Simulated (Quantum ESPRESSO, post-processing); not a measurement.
# Complex bands of KZnF3 (cubic perovskite type) under compression and tension, part 4 of 4

Aim: the equilibrium lattice constant of KZnF3 (cubic perovskite type), and how gap and tunnelling decay along [001] change around it.

Quantum ESPRESSO 7.5; plane-wave DFT, PBE, GBRV ultrasoft pseudopotentials.

So far. Step 6 (SCF with pw.x, a = 4.18 Å): The run needed 10 iterations to bring the estimated error under 1e-09 Ry.

### Step 10. Self-consistent run, a = 4.431 Å

a4.scf.in

```
&control
  prefix = 'a4.scf'
  outdir = './out'
  pseudo_dir = './pseudo'
  calculation = 'scf'
  tprnfor = .true.
/
&system
  ibrav = 0
  nat = 5
  ntyp = 3
  ecutwfc = 40
  ecutrho = 200
  occupations = 'fixed'
  nbnd = 29
/
&electrons
  conv_thr = 1e-09
  mixing_beta = 0.6
  electron_maxstep = 120
/
ATOMIC_SPECIES
  K   39.0983  k_pbe_v1.4.uspp.F.UPF
  F   18.9984  f_pbe_v1.4.uspp.F.UPF
  Zn  65.3800  zn_pbe_v1.uspp.F.UPF
CELL_PARAMETERS angstrom
  4.43100000000000 0.00000000000000 0.00000000000000
  0.00000000000000 4.43100000000000 0.00000000000000
  0.00000000000000 0.00000000000000 4.43100000000000
ATOMIC_POSITIONS crystal
  K   0.000000000000 0.000000000000 0.000000000000
  F   0.500000000000 0.500000000000 0.000000000000
  Zn  0.500000000000 0.500000000000 0.500000000000
  F   0.500000000000 0.000000000000 0.500000000000
  F   0.000000000000 0.500000000000 0.500000000000
K_POINTS automatic
  6 6 6 0 0 0
```

On the command line:

```
$ OMP_NUM_THREADS=1 mpirun -n 2 pw.x -nk 2 -in a4.scf.in > a4.scf.out
```

Log:

```text
[banner, memory and clock lines left out]
Program PWSCF v.7.5 starts
[...]
Message from routine setup:
[...]
number of electrons       =        50.00
     number of Kohn-Sham states=           29
     kinetic-energy cutoff     =      40.0000  Ry
     charge density cutoff     =     200.0000  Ry
[...]
number of k points=    20
[...]
Dense  grid:    28113 G-vectors     FFT dimensions: (  40,  40,  40)
[...]
Starting wfcs are   33 randomized atomic wfcs
[...]
estimated scf accuracy    <       0.94111024 Ry
[...]
estimated scf accuracy    <       0.86977268 Ry
[...]
estimated scf accuracy    <       0.01440876 Ry
[...]
estimated scf accuracy    <       0.00792771 Ry
[...]
estimated scf accuracy    <       0.00098539 Ry
[...]
estimated scf accuracy    <       0.00011657 Ry
[...]
estimated scf accuracy    <       0.00000739 Ry
[...]
estimated scf accuracy    <       0.00000007 Ry
[...]
estimated scf accuracy    <       0.00000002 Ry
[...]
highest occupied, lowest unoccupied level (ev):     1.2406    4.3658
!    total energy              =    -664.81189306 Ry
     estimated scf accuracy    <          5.4E-11 Ry
[...]
one-electron contribution =    -598.45345161 Ry
     hartree contribution      =     316.61644645 Ry
     xc contribution           =     -79.32708411 Ry
     ewald contribution        =    -303.64780379 Ry
     convergence has been achieved in  10 iterations
[...]
Total force =     0.000000     Total SCF correction =     0.000000
[...]
```

Run time: 17 s. Hardware: 2 MPI ranks of Intel Xeon Platinum 8259CL at 2.50GHz (Skylake/Cascade Lake), shared host; peak memory 0.26 GiB.

This step gave:

| Item | Value |
| --- | --- |
| free energy | -9045.2266 eV |
| valence top, on the run's zero | 1.241 eV |
| conduction bottom, on the run's zero | 4.366 eV |
| gap by band count | 3.125 eV |

### Step 11. Complex bands with pwcond.x, a = 4.431 Å

a4.cbs.in

```
&inputcond
  outdir = './out'
  prefixl = 'a4.scf'
  band_file = 'a4.cbs'
  ikind = 0
  ewind = 4.0
  epsproj = 1e-05
  nz1 = 7
  energy0 = 9.45
  denergy = -0.35
/
3
  0.00000000 0.00000000 1.00000000
  0.50000000 0.00000000 1.00000000
  0.50000000 0.50000000 1.00000000
31
```

On the command line:

```
$ OMP_NUM_THREADS=1 mpirun -n 2 pwcond.x -in a4.cbs.in > a4.cbs.out
```

Log:

```text
[banner, memory and clock lines left out]
Program PWCOND v.7.5 starts
[citation notice left out]

[...]
./out/a4.scf.save/

     IMPORTANT: XC functional enforced from input :
     Exchange-correlation= PBE
                           (   1   4   3   4   0   0   0)
     Any further DFT definition will be discarded
     Please, verify this is what you really want

     Reading collected, re-writing distributed wavefunctions

===== INPUT FILE containing the left lead =====

     GEOMETRY:

     lattice parameter (alat)  =       8.3734  a.u.
[...]
---  ie =         30  ik =          3
 Nchannels of the left tip =            1
 Right moving states:
   k1(2pi/a)   k2(2pi/a)   E-Ef (eV)
   0.2430108  -0.0000000  -0.7000000
 Left moving states:
   k1(2pi/a)   k2(2pi/a)   E-Ef (eV)
  -0.2430108  -0.0000000  -0.7000000

---  E-Ef =   -1.0500000  k =    0.5000000   0.5000000
---  ie =         31  ik =          3
 Nchannels of the left tip =            2
 Right moving states:
   k1(2pi/a)   k2(2pi/a)   E-Ef (eV)
   0.1781380  -0.0000000  -1.0500000
   0.4310832   0.0000000  -1.0500000
 Left moving states:
   k1(2pi/a)   k2(2pi/a)   E-Ef (eV)
  -0.1781380  -0.0000000  -1.0500000
  -0.4310832  -0.0000000  -1.0500000

[...]
```

The job ended after 2.9 min (2 MPI ranks; peak memory 0.18 GiB; 5.9 min of CPU time).

This step gave:

```
peak of the smallest κ at the zone centre : 0.388 Å⁻¹
```

K across = (0, 0) in the cell's reciprocal vectors; values within 0.0025 1/Å of each other count once, columns are sorted by size at each energy, a dash where no further value was kept. Im kz of the slowest decaying states against energy, zero at the highest filled level of the SCF mesh:

| energy (eV) | decay 1 (Å⁻¹) | decay 2 (Å⁻¹) | decay 3 (Å⁻¹) |
| --- | --- | --- | --- |
| -1.05 | 0.581 | 0.725 | 0.746 |
| -0.70 | 0.422 | 0.916 | 1.15 |
| -0.35 | 0.24 | 0.539 | 0.705 |
| 0.00 | 0.336 | 0.681 | 0.848 |
| 0.35 | 0.375 | 0.755 | 0.925 |
| 0.70 | 0.388 | 0.801 | 0.977 |
| 1.05 | 0.385 | 0.832 | 0.948 |
| 1.40 | 0.37 | 0.853 | 0.923 |
| 1.75 | 0.345 | 0.867 | 0.903 |
| 2.10 | 0.31 | 0.876 | 0.885 |
| 2.45 | 0.26 | 0.868 | 0.881 |
| 2.80 | 0.186 | 0.851 | 0.882 |
| 3.15 | 0.833 | 0.88 | 1.03 |
| 3.50 | 0.814 | 0.875 | 1.01 |
| 3.85 | 0.793 | 0.868 | 0.994 |
| 4.55 | 0.748 | 0.847 | 0.958 |
| 4.90 | 0.723 | 0.833 | 0.938 |
| 5.25 | 0.697 | 0.816 | 0.917 |
| 5.60 | 0.135 | 0.668 | 0.798 |
| 5.95 | 0.18 | 0.636 | 0.777 |
| 6.30 | 0.202 | 0.602 | 0.752 |
| 6.65 | 0.21 | 0.565 | 0.725 |
| 7.00 | 0.205 | 0.524 | 0.694 |
| 7.35 | 0.182 | 0.477 | 0.659 |
| 7.70 | 0.129 | 0.423 | 0.619 |
| 8.05 | 0.356 | 0.571 | 0.677 |
| 8.40 | 0.263 | 0.512 | 0.629 |
| 8.75 | 0.438 | 0.569 | 1.01 |
| 9.10 | 0.195 | 0.332 | 0.482 |
| 9.45 | 0.108 | 0.14 | 0.305 |

### Step 12. The series side by side

Energy, gap and decay by lattice constant:

| a (Å) | energy over the lowest (eV a cell) | gap on the mesh (eV) | slowest κ at mid-gap (1/Å) | at k across | peak of κ at the zone centre (1/Å) |
| --- | --- | --- | --- | --- | --- |
| 3.930 | 0.373 | 4.10 | 0.445 | the zone centre | - |
| 4.055 | 0.031 | 3.84 | 0.423 | the zone centre | - |
| 4.180 | 0.000 | 3.60 | 0.403 | the zone centre | - |
| 4.306 | 0.195 | 3.37 | 0.381 | the zone centre | 0.423 |
| 4.431 | 0.547 | 3.13 | 0.358 | the zone centre | 0.388 |

### Step 13. Worked from the printed numbers

Through 10 Å of barrier T ∝ exp(−2κd) is exp(−20 × 0.445) = 0.00014 at a = 3.930 Å and exp(−20 × 0.358) = 0.00078 at 4.431 Å, interfaces aside.

### Step 14. What came out

| Quantity | Value |
| --- | --- |
| lattice constant of least energy | 4.131 Å |
| at a = 3.930 Å: gap, slowest decay at mid-gap | 4.10 eV, 0.445 1/Å |
| at a = 4.055 Å: gap, slowest decay at mid-gap | 3.84 eV, 0.423 1/Å |
| at a = 4.180 Å: gap, slowest decay at mid-gap | 3.60 eV, 0.403 1/Å |
| at a = 4.306 Å: gap, slowest decay at mid-gap | 3.37 eV, 0.381 1/Å |
| at a = 4.431 Å: gap, slowest decay at mid-gap | 3.13 eV, 0.358 1/Å |

What this shows: At a = 4.180 Å, the point nearest the energy minimum, the gap is 3.60 eV and the slowest state decays with κ = 0.403 1/Å at mid-gap (PBE, GBRV ultrasoft). A third-order Birch-Murnaghan fit puts the least energy at a = 4.131 Å. As the lattice grows from 3.93 to 4.43 Å the gap falls (4.10 to 3.13 eV) and the slowest decay at mid-gap falls (0.445 to 0.358 1/Å). Of the three points across the current, the slowest decay belongs to the zone centre throughout. In a two-band model κ at mid-gap is 0.5123 √(m* E_g/4) with m* in electron masses; the values here ask for m* of 0.63 to 0.73, while κ/E_g runs from 0.108 to 0.115 1/(Å eV). κ at mid-gap is interpolated between grid points. Where the gap is indirect this mass is a fitting number, not a band mass. The cubic structure is imposed; its stability was not tested, and many such compounds tilt or take other structures. Only three points across the current were solved, and the gap is that of the SCF mesh. A semilocal gap is too small, and so are decay constants deep inside it.

[Logs are printed without paths, hosts, clocks, repeated set-up lines and the standing remarks that a program may print on its own settings, such as how far it seeks lower states.]

[Hosts, paths, dates, database ids (printed as entryN), source tags and the programs' standing remarks are cut or masked in the printed files.]

[Maps of the electrostatic potential energy from the unnamed code leave out the sawtooth potential of an applied field or a dipole correction, so their vacuum need not be flat; planar profiles and work functions include it.]
